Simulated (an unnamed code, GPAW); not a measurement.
**Cutoff, mesh and smearing for Si/Rh(100)**

How do cutoff, mesh, smearing and the dipole layer change the work function of Si/Rh(100)?

Program: GPAW 26.7.0 and the unnamed code. Level of theory: unnamed-code plane waves; slab in vacuum with a dipole correction, relaxation; PAW set soft_1, in the first sound run; inputs show where later runs differ. Results are calculated unless marked as measured.

## (1) The structure

The cell holds 17 atoms: 16 Rh and 1 Si. Its edges and angles: a = 5.374 Å, b = 5.374 Å, c = 26.357 Å, α = 90.0°, β = 90.0°, γ = 90.0°. Vacuum lies along c.

## (2) Relaxing the atoms

Forces are removed first; all later runs use this geometry. The lowest 8 atoms are held at bulk positions and keep their forces.

File input.yaml:

```yaml
crystal:
  lattice:
    - [5.374011537, 0.0, 0.0]
    - [0.0, 5.374011537, 0.0]
    - [0.0, 0.0, 26.3565]
  atoms:
    - { symbol: Rh, position: [0.25, 0.25, 0.3414717432] }
    - { symbol: Rh, position: [0.0, 0.0, 0.4135602223] }
    - { symbol: Rh, position: [0.25, 0.25, 0.4856487015] }
    - { symbol: Rh, position: [0.0, 0.0, 0.5577371806] }
    - { symbol: Rh, position: [0.25, 0.75, 0.3414717432] }
    - { symbol: Rh, position: [0.0, 0.5, 0.4135602223] }
    - { symbol: Rh, position: [0.25, 0.75, 0.4856487015] }
    - { symbol: Rh, position: [0.0, 0.5, 0.5577371806] }
    - { symbol: Rh, position: [0.75, 0.25, 0.3414717432] }
    - { symbol: Rh, position: [0.5, 0.0, 0.4135602223] }
    - { symbol: Rh, position: [0.75, 0.25, 0.4856487015] }
    - { symbol: Rh, position: [0.5, 0.0, 0.5577371806] }
    - { symbol: Rh, position: [0.75, 0.75, 0.3414717432] }
    - { symbol: Rh, position: [0.5, 0.5, 0.4135602223] }
    - { symbol: Rh, position: [0.75, 0.75, 0.4856487015] }
    - { symbol: Rh, position: [0.5, 0.5, 0.5577371806] }
    - { symbol: Si, position: [0.0, 0.0, 0.6585282568] }
kpoints:
  mp_grid: { grid: [6, 6, 1] }
hamiltonian:
  xc: pbe
  pseudopotentials: { kind: paw, paw: { folder: soft_1 } }
scf:
  occupations: { method: fermi_dirac, width: 0.1 }
efield:
  axis: 3
  dipole_correction: true
  ramp_width: 0.05
relax:
  f_tol: 0.02
  max_steps: 60
  constraints: [{ sites: [0, 1, 4, 5, 8, 9, 12, 13] }]
output:
  write_potential: true
  write_density: true
  volumetric_format: npy
```

Run with:

```sh
$ dft run input.yaml --threads 4 --pin off --max-ram 8192MiB --backend cpu --events-out ev --progress --plain --runs-dir out
```

Numbers of over 12 decimals in the logs are rounded to 6 here.

The log of the run:

```text
Engine: dft, aarch64-unknown-linux-gnu
Pseudopotentials: kind: paw
Pseudopotential: Rh, paw, valence charge 17, recommended cutoff 420 eV (normal), soft_1/Rh.paw
Pseudopotential: Si, paw, valence charge 4, recommended cutoff 420 eV (normal), soft_1/Si.paw
Functional definition: PBE
  parameter kappa = 0.804
  parameter beta = 0.066725
  exchange = pbe_x(kappa = kappa, mu = beta*pi^2/3)
  correlation = pbe_c(beta = beta)
Crystal: 17 atoms, lattice volume = 761.176 Å³
Basis set: ecut = 420 eV, 14825 PW (Γ), exchange–correlation on 72×72×360 points (8 copies of the dense FFT grid, shifted against one another)
Bands: 166, of which v1, the nominal top of the filled ones, is band 138 counted from 1 (137 counted from 0)
Symmetry: 8 space group operations
Space group: P4mm (ITA 99), of the structure as read, at distance tolerance 9.1e-5 Å
k-points: 10 of 36
Non-local potential: Rh, projectors of the file, l = 0: 3, l = 1: 2, l = 2: 2, l = 3: 1
Non-local potential: Si, projectors of the file, l = 0: 2, l = 1: 2, l = 2: 1
PAW form: soft (Blöchl's): semilocal exchange-correlation on the pseudo side does not see the compensation charge
PAW one-centre angular grid: Rh, 590 points (default); XC on 64 Gauss nodes
PAW one-centre angular grid: Si, 110 points (default); XC on 64 Gauss nodes
Initial density: superposition of atomic densities (neutral atoms: chi_scale 0, normalization atom)
Initial wavefunctions: pseudopotential atomic-orbital guess
Functional: x = pbe(κ = 0.804, μ = 0.219515), c = pbe(β = 0.066725)
SCF iter   1: F=—  HF=-103080.467281 eV  |F-HF|=—  |Δ(HF+E_count)|=         —  Δρ=5.09e-2  dr2=3.11e1  ethr=3.10e-3  p=0.000 e·Å  D=1.06e-7 V/Å  ΔV_dip=-0.00 eV  dr2_dipole=1.60e0  V_vac-E_F(+/−)=5.80/5.80 eV  ⟨swp⟩=8.5  Hψ=7066  notcnv=0  defer=17
efield: sawtooth ramp at fractional position 0.9750 (placed from the atoms, in the widest stretch of the axis that holds none; the zero of the levels goes with the place), width 0.0500; the density the first Hamiltonian is built on has a dipole p = 0.000 e·Å; the dipole correction subtracts the counter field D = 1.06e-7 V/Å, which shifts the + side's vacuum level by -0.00 eV against the − side's; the planar-averaged density in the ramp window peaks in size at 2.3e-5 e/Å³
preconditioner: auto → LDOS  [metal: Δε(μ)=0.009 eV  Ē_g=5.255 eV  σ=0.100 eV  W_gap=0.02  n_scr=138 (ndim 8)  ℏωp=16.4 eV  f_vac=0.604  D(μ)=28.70/eV (n_scr^D=200)  β→1.0]
SCF iter   2: F=—  HF=-103083.767897 eV  |F-HF|=—  |Δ(HF+E_count)|=    3.30e0  Δρ=6.19e-2  dr2=5.39e1  ethr=3.10e-3  p=0.229 e·Å  D=5.45e-2 V/Å  ΔV_dip=-1.44 eV  dr2_dipole=5.50e0  V_vac-E_F(+/−)=3.67/5.11 eV  ⟨swp⟩=3.8  Hψ=4539  notcnv=0  defer=35
SCF iter   3: F=—  HF=-103073.194521 eV  |F-HF|=—  |Δ(HF+E_count)|=    1.06e1  Δρ=1.14e-2  dr2=8.67e-1  ethr=3.10e-3  p=0.116 e·Å  D=2.76e-2 V/Å  ΔV_dip=-0.73 eV  dr2_dipole=5.86e-2  V_vac-E_F(+/−)=4.56/5.29 eV  ⟨swp⟩=2.6  Hψ=3572  notcnv=0  defer=54
SCF iter   4: F=—  HF=-103072.992494 eV  |F-HF|=—  |Δ(HF+E_count)|=   2.02e-1  Δρ=3.04e-3  dr2=1.94e-1  ethr=3.14e-4  p=0.125 e·Å  D=2.98e-2 V/Å  ΔV_dip=-0.78 eV  dr2_dipole=1.21e-2  V_vac-E_F(+/−)=4.45/5.23 eV  ⟨swp⟩=3.2  Hψ=4174  notcnv=0  defer=50
SCF iter   5: F=—  HF=-103072.976488 eV  |F-HF|=—  |Δ(HF+E_count)|=   1.60e-2  Δρ=1.10e-3  dr2=2.50e-2  ethr=7.02e-5  p=0.123 e·Å  D=2.93e-2 V/Å  ΔV_dip=-0.77 eV  dr2_dipole=1.75e-3  V_vac-E_F(+/−)=4.36/5.13 eV  ⟨swp⟩=2.4  Hψ=2381  notcnv=0  defer=50
SCF iter   6: F=—  HF=-103072.975226 eV  |F-HF|=—  |Δ(HF+E_count)|=   1.26e-3  Δρ=4.23e-4  dr2=2.60e-3  ethr=9.04e-6  p=0.125 e·Å  D=2.96e-2 V/Å  ΔV_dip=-0.78 eV  dr2_dipole=7.69e-5  V_vac-E_F(+/−)=4.32/5.10 eV  ⟨swp⟩=2.0  Hψ=2329  notcnv=0  defer=50
SCF iter   7: F=—  HF=-103072.974505 eV  |F-HF|=—  |Δ(HF+E_count)|=   7.21e-4  Δρ=9.25e-5  dr2=2.24e-4  ethr=9.41e-7  p=0.123 e·Å  D=2.92e-2 V/Å  ΔV_dip=-0.77 eV  dr2_dipole=2.68e-5  V_vac-E_F(+/−)=4.31/5.08 eV  ⟨swp⟩=3.2  Hψ=3336  notcnv=0  defer=50
SCF iter   8: F=—  HF=-103072.974515 eV  |F-HF|=—  |Δ(HF+E_count)|=   1.02e-5  Δρ=4.93e-5  dr2=2.07e-5  ethr=8.13e-8  p=0.122 e·Å  D=2.90e-2 V/Å  ΔV_dip=-0.76 eV  dr2_dipole=3.56e-6  V_vac-E_F(+/−)=4.31/5.07 eV  ⟨swp⟩=2.1  Hψ=2396  notcnv=0  defer=50
SCF iter   9: F=-103072.974532 eV  HF=-103072.974535 eV  |F-HF|=2.77e-6  |Δ(HF+E_count)|=   1.97e-5  Δρ=1.47e-5  dr2=4.09e-6  ethr=3.62e-9  p=0.122 e·Å  D=2.89e-2 V/Å  ΔV_dip=-0.76 eV  dr2_dipole=1.10e-6  V_vac-E_F(+/−)=4.31/5.07 eV  ⟨swp⟩=12.1  Hψ=14768  notcnv=0
SCF 1 converged in 9 iterations: F = -103072.974532 eV  dr2 = 4.09e-6
  greatest PAW one-centre occupation: 1.000 electrons in one spin orbital (limit 2), on the Rh atom at site 1 (counted from 0), in its partial waves of l = 0
relax step   1: F+E_penalty+E_count = -103072.97453192 eV  Δ(F+E_penalty+E_count) = +0.000e0 eV  max|allowed force component| = 3.334e0 eV/Å  Δτ_max = 0.0000 Å  (9 SCF iters, dr2 threshold 1.00e-5 eV, accepted)
Initial density: handed on by an earlier stage of this run
Initial wavefunctions: those handed on with the density
iter 1 solved again at ethr=2.70e-4 eV; its pass at ethr=3.10e-3 eV (dr2=7.46e-1 eV) is discarded
SCF iter   1: F=—  HF=-103073.796800 eV  |F-HF|=—  |Δ(HF+E_count)|=         —  Δρ=3.83e-3  dr2=7.95e-1  ethr=2.70e-4  p=0.122 e·Å  D=2.89e-2 V/Å  ΔV_dip=-0.76 eV  dr2_dipole=3.01e-1  V_vac-E_F(+/−)=4.32/5.08 eV  ⟨swp⟩=1.3  Hψ=5118  notcnv=0  defer=53
efield: sawtooth ramp at fractional position 0.9750 (handed on by an earlier solve), width 0.0500; the density the first Hamiltonian is built on has a dipole p = 0.122 e·Å; the dipole correction subtracts the counter field D = 2.89e-2 V/Å, which shifts the + side's vacuum level by -0.76 eV against the − side's; the planar-averaged density in the ramp window peaks in size at 2.9e-5 e/Å³
preconditioner: auto → LDOS  [metal: Δε(μ)=0.002 eV  Ē_g=4.935 eV  σ=0.100 eV  W_gap=0.01  n_scr=138 (ndim 8)  ℏωp=16.4 eV  f_vac=0.610  D(μ)=30.16/eV (n_scr^D=258)  β→1.0]
SCF iter   2: F=—  HF=-103073.778042 eV  |F-HF|=—  |Δ(HF+E_count)|=   1.88e-2  Δρ=1.96e-3  dr2=9.50e-2  ethr=2.70e-4  p=0.089 e·Å  D=2.12e-2 V/Å  ΔV_dip=-0.56 eV  dr2_dipole=2.64e-3  V_vac-E_F(+/−)=4.51/5.07 eV  ⟨swp⟩=2.0  Hψ=2473  notcnv=0  defer=53
SCF iter   3: F=—  HF=-103073.771361 eV  |F-HF|=—  |Δ(HF+E_count)|=   6.68e-3  Δρ=9.62e-4  dr2=1.82e-2  ethr=3.44e-5  p=0.102 e·Å  D=2.42e-2 V/Å  ΔV_dip=-0.64 eV  dr2_dipole=2.02e-3  V_vac-E_F(+/−)=4.43/5.07 eV  ⟨swp⟩=2.0  Hψ=2805  notcnv=0  defer=53
[...]
relax step   4: F+E_penalty+E_count = -103074.31195097 eV  Δ(F+E_penalty+E_count) = -9.579e-2 eV  max|allowed force component| = 1.868e-1 eV/Å  Δτ_max = 0.1946 Å  (6 SCF iters, dr2 threshold 3.07e-5 eV, accepted)
[...]
relax step   5: F+E_penalty+E_count = -103074.31945542 eV  Δ(F+E_penalty+E_count) = -7.504e-3 eV  max|allowed force component| = 3.691e-2 eV/Å  Δτ_max = 0.0462 Å  (7 SCF iters, dr2 threshold 2.18e-6 eV, accepted)
SCF iter   1: F=—  HF=-103074.321616 eV  |F-HF|=—  |Δ(HF+E_count)|=         —  Δρ=9.67e-4  dr2=3.81e-2  ethr=1.52e-4  p=0.060 e·Å  D=1.43e-2 V/Å  ΔV_dip=-0.38 eV  dr2_dipole=9.93e-3  V_vac-E_F(+/−)=4.69/5.06 eV  ⟨swp⟩=2.0  Hψ=2748  notcnv=0  defer=50
efield: sawtooth ramp at fractional position 0.9750 (handed on by an earlier solve), width 0.0500; the density the first Hamiltonian is built on has a dipole p = 0.060 e·Å; the dipole correction subtracts the counter field D = 1.43e-2 V/Å, which shifts the + side's vacuum level by -0.38 eV against the − side's; the planar-averaged density in the ramp window peaks in size at 2.6e-5 e/Å³
preconditioner: auto → LDOS  [metal: Δε(μ)=0.017 eV  Ē_g=5.075 eV  σ=0.100 eV  W_gap=0.04  n_scr=138 (ndim 8)  ℏωp=16.4 eV  f_vac=0.617  D(μ)=29.82/eV (n_scr^D=258)  β→1.0]
SCF iter   2: F=—  HF=-103074.320952 eV  |F-HF|=—  |Δ(HF+E_count)|=   6.64e-4  Δρ=2.92e-4  dr2=1.55e-3  ethr=1.38e-5  p=0.061 e·Å  D=1.46e-2 V/Å  ΔV_dip=-0.38 eV  dr2_dipole=2.04e-4  V_vac-E_F(+/−)=4.68/5.07 eV  ⟨swp⟩=1.1  Hψ=1924  notcnv=0  defer=50
SCF iter   3: F=—  HF=-103074.320827 eV  |F-HF|=—  |Δ(HF+E_count)|=   1.26e-4  Δρ=2.22e-4  dr2=4.36e-4  ethr=5.61e-7  p=0.061 e·Å  D=1.46e-2 V/Å  ΔV_dip=-0.38 eV  dr2_dipole=1.28e-5  V_vac-E_F(+/−)=4.68/5.06 eV  ⟨swp⟩=3.5  Hψ=3502  notcnv=0  defer=50
SCF iter   4: F=—  HF=-103074.320742 eV  |F-HF|=—  |Δ(HF+E_count)|=   8.49e-5  Δρ=4.10e-5  dr2=3.18e-5  ethr=1.58e-7  p=0.061 e·Å  D=1.45e-2 V/Å  ΔV_dip=-0.38 eV  dr2_dipole=5.60e-7  V_vac-E_F(+/−)=4.68/5.06 eV  ⟨swp⟩=2.0  Hψ=2582  notcnv=0  defer=50
SCF iter   5: F=—  HF=-103074.320052 eV  |F-HF|=—  |Δ(HF+E_count)|=   6.90e-4  Δρ=1.75e-5  dr2=5.09e-6  ethr=1.15e-8  p=0.061 e·Å  D=1.45e-2 V/Å  ΔV_dip=-0.38 eV  dr2_dipole=2.21e-8  V_vac-E_F(+/−)=4.68/5.06 eV  ⟨swp⟩=2.2  Hψ=2421  notcnv=0  defer=50
SCF iter   6: F=—  HF=-103074.320054 eV  |F-HF|=—  |Δ(HF+E_count)|=   2.26e-6  Δρ=6.83e-6  dr2=6.81e-7  ethr=1.84e-9  p=0.061 e·Å  D=1.45e-2 V/Å  ΔV_dip=-0.38 eV  dr2_dipole=1.25e-8  V_vac-E_F(+/−)=4.68/5.06 eV  ⟨swp⟩=2.2  Hψ=2346  notcnv=0  defer=50
SCF iter   7: F=-103074.320055 eV  HF=-103074.320055 eV  |F-HF|=1.86e-7  |Δ(HF+E_count)|=   3.62e-7  Δρ=2.30e-6  dr2=8.81e-8  ethr=3.62e-11  p=0.061 e·Å  D=1.45e-2 V/Å  ΔV_dip=-0.38 eV  dr2_dipole=2.73e-9  V_vac-E_F(+/−)=4.68/5.06 eV  ⟨swp⟩=10.3  Hψ=12399  notcnv=0
SCF 6 converged in 7 iterations: F = -103074.320055 eV  dr2 = 8.81e-8
relax step   6: F+E_penalty+E_count = -103074.32005486 eV  Δ(F+E_penalty+E_count) = -5.994e-4 eV  max|allowed force component| = 1.026e-2 eV/Å  Δτ_max = 0.0145 Å  (7 SCF iters, accepted)
NSCF: frozen V_eff on 10 k-points
the band table was solved once a step of the walk had ended and its energy, with any forces and stress, was formed, with the checks that follow a solve (7557 applications of the Hamiltonian). They found nothing against the state; the energy, forces and stress were not computed again (output.eigenvalues in the input reference)
WARN: The output density's exchange-correlation potential varies sharply where the density is thin. Do not read a vacuum level from v_tot or v_xc, or from such a field of the output density. On a cell that repeats whose density bears no net charge and no dipole along the vacuum's axis use v_es (v_loc + v_h of the components); under efield.dipole_correction with no amplitude use v_es + v_field, which holds any externa [...]
SCF converged after 7 iterations
Free energy (F): -103074.320055 eV
Harris-Foulkes:  -103074.320055 eV  (|F-HF|=1.86e-7)
Internal energy: -103073.359401 eV  (E = F + TS)
E sigma→0 (E₀):  -103073.839728 eV
Entropy (-TS):   -0.960654 eV (-56.509 meV/atom)
Fermi energy:    3.316349 eV
Dipole field:    D = 0.014537 V/Å  (p = 0.061151 e·Å, saw-weighted, corrected)
Work function:   Φ+ = 4.6813 eV   Φ− = 5.0644 eV
Levels:          The Fermi level and band energies are counted from a zero that moves with the ramp; work functions are not
--- Per-component energies (eV) ---
  E_band       = -6459.755494
  E_kinetic    = 8616.126081
  E_local      = -549814.622086  (includes V_loc(G=0)·N_el)
  E_nonlocal   = 4807.909304
  E_hartree    = 269315.457654
  E_xc         = -3269.067367
  E_vxc        = -4076.919975  (∫ρ·V_xc dr)
  E_paw        = -58167.390544  (= ΣΔE_a)
  E_vpaw       = -4628.150994  (= ΣTr[D̂ρ^β])
  E_aug_tail   = 0.001233  (compensation charges beyond the density's cutoff)
  E_efield     = 0.000444  (sawtooth field / dipole correction)
  E_vefield    = 4.985069  (∫n·V_field dr)
  E_ewald      = 225438.225878
  E_smearing   = -0.960654  (= −TS)
  E_closure    = -0.000000  (closes the sum)
  Σ components = -103074.320055   (vs F -103074.320055, Δ=0.00e0)
--- Forces (eV/Å), atoms counted from 1 ---
  atom   1  Rh    -0.00551973    -0.00551973     0.29263928
  atom   2  Rh    -0.00000000     0.00000000    -0.18747580
  atom   3  Rh     0.00128755     0.00128755     0.00852135
  atom   4  Rh     0.00000000    -0.00000000     0.00649941
  atom   5  Rh    -0.00551973     0.00551973     0.29263928
  atom   6  Rh    -0.00000000     0.00000000    -0.20704075
  atom   7  Rh     0.00128755    -0.00128755     0.00852135
  atom   8  Rh     0.00000000     0.00000000     0.00975951
  atom   9  Rh     0.00551973    -0.00551973     0.29263928
  atom  10  Rh    -0.00000000     0.00000000    -0.20704075
  atom  11  Rh    -0.00128755     0.00128755     0.00852135
  atom  12  Rh    -0.00000000     0.00000000     0.00975951
  atom  13  Rh     0.00551973     0.00551973     0.29263928
  atom  14  Rh    -0.00000000     0.00000000    -0.64520629
  atom  15  Rh    -0.00128755    -0.00128755     0.00852135
  atom  16  Rh     0.00000000     0.00000000     0.01025934
  atom  17  Si     0.00000000     0.00000000     0.00557601
  max |Σ_I F_I| component: 2.67e-4 eV/Å
--- Band table (eV; the first three rows and the last of 10) ---
  k-point 0: bands = [... 134 lower, 3.4544, 3.6015, 3.7119, 3.7119, 3.7476, 3.7622, 3.7797, 3.9536, ... 24 higher]
  k-point 1: bands = [... 134 lower, 3.4236, 3.5023, 3.5416, 3.5637, 3.5865, 3.6154, 3.6592, 3.8336, ... 24 higher]
  k-point 2: bands = [... 134 lower, 3.1509, 3.3024, 3.3497, 3.3823, 3.3830, 3.4266, 3.5845, 3.6305, ... 24 higher]
  k-point 9: bands = [... 134 lower, 2.3706, 2.3706, 2.4293, 2.8671, 2.8671, 2.9189, 2.9361, 2.9385, ... 24 higher]
--- Relaxed structure (6 steps of the walk, 6 accepted, 0 SCFs on fresh bases) ---
  F+E_penalty+E_count = -103074.32005486 eV   max|allowed force component| = 1.026e-2 eV/Å
  atoms:
    - { symbol: Rh, position: [0.25, 0.25, 0.341472] }
    - { symbol: Rh, position: [0.0, 0.0, 0.413560] }
    - { symbol: Rh, position: [0.252204, 0.252204, 0.487261] }
    - { symbol: Rh, position: [-2.6473883031440414e-18, 0.0, 0.554959] }
    - { symbol: Rh, position: [0.25, 0.75, 0.341472] }
    - { symbol: Rh, position: [0.0, 0.5, 0.413560] }
    - { symbol: Rh, position: [0.252204, 0.747796, 0.487261] }
    - { symbol: Rh, position: [2.12795515637244e-18, 0.5, 0.559970] }
    - { symbol: Rh, position: [0.75, 0.25, 0.341472] }
    - { symbol: Rh, position: [0.5, 0.0, 0.413560] }
    - { symbol: Rh, position: [0.747796, 0.252204, 0.487261] }
    - { symbol: Rh, position: [0.5, 0, 0.559970] }
    - { symbol: Rh, position: [0.75, 0.75, 0.341472] }
    - { symbol: Rh, position: [0.5, 0.5, 0.413560] }
    - { symbol: Rh, position: [0.747796, 0.747796, 0.487261] }
    - { symbol: Rh, position: [0.5, 0.5, 0.558693] }
    - { symbol: Si, position: [-2.1312655433071468e-17, 0.0, 0.636162] }
```

Elapsed: 3.2 min, on 4 threads of Arm Neoverse V2, shared host; peak memory 2.7 GiB; 13 min of CPU time.

Step by step:

```
step  energy less that of the first step (eV)  largest force component (eV/Å)
   1                                   0.0000                          3.3345
   2                                  -0.7940                          2.9001
   3                                  -1.2416                          0.7011
   4                                  -1.3374                          0.1868
   5                                  -1.3449                          0.0369
   6                                  -1.3455                          0.0103
```

Forces are held to the 8 operations that the run works with; a distortion that breaks them can't arise in this run.

The atoms that moved most (Å):

```
atom      dx      dy      dz  length
Si17   0.000   0.000  -0.590   0.590
 Rh4   0.000   0.000  -0.073   0.073
Rh12   0.000   0.000   0.059   0.059
 Rh8   0.000   0.000   0.059   0.059
Rh15  -0.012  -0.012   0.042   0.046
 Rh7   0.012  -0.012   0.042   0.046
Rh11  -0.012   0.012   0.042   0.046
 Rh3   0.012   0.012   0.042   0.046
```

Final coordinates:

```cif
data_structure
_symmetry_space_group_name_H-M 'P 1'
_symmetry_Int_Tables_number 1
_cell_length_a 5.3740
_cell_length_b 5.3740
_cell_length_c 26.3565
_cell_angle_alpha 90.000
_cell_angle_beta 90.000
_cell_angle_gamma 90.000
_cell_volume 761.18
loop_
_atom_site_label
_atom_site_type_symbol
_atom_site_fract_x
_atom_site_fract_y
_atom_site_fract_z
_atom_site_occupancy
Rh1 Rh 0.25000 0.25000 0.34147 1
Rh2 Rh 0.00000 0.00000 0.41356 1
Rh3 Rh 0.25220 0.25220 0.48726 1
Rh4 Rh 0.00000 0.00000 0.55496 1
Rh5 Rh 0.25000 0.75000 0.34147 1
Rh6 Rh 0.00000 0.50000 0.41356 1
Rh7 Rh 0.25220 0.74780 0.48726 1
Rh8 Rh 0.00000 0.50000 0.55997 1
Rh9 Rh 0.75000 0.25000 0.34147 1
Rh10 Rh 0.50000 0.00000 0.41356 1
Rh11 Rh 0.74780 0.25220 0.48726 1
Rh12 Rh 0.50000 0.00000 0.55997 1
Rh13 Rh 0.75000 0.75000 0.34147 1
Rh14 Rh 0.50000 0.50000 0.41356 1
Rh15 Rh 0.74780 0.74780 0.48726 1
Rh16 Rh 0.50000 0.50000 0.55869 1
Si17 Si 0.00000 0.00000 0.63616 1
```

This step gave:

- free energy: -103074.3201 eV
- smearing term TS: 0.9607 eV
- symmetry operations: 8
- upper work function: 4.681 eV
- lower work function: 5.064 eV
- dipole along the normal: 0.06115 e·Å
- dipole field: 0.01454 V/Å
- vacuum level above: 7.998 eV
- vacuum level below: 8.381 eV

[end of part 1 of 4]

[Logs are printed without paths, hosts, clocks, repeated set-up lines and the standing remarks that a program may print on its own settings, such as how far it seeks lower states.]

[Hosts, paths, dates, database ids (printed as entryN), source tags and the programs' standing remarks are cut or masked in the printed files.]
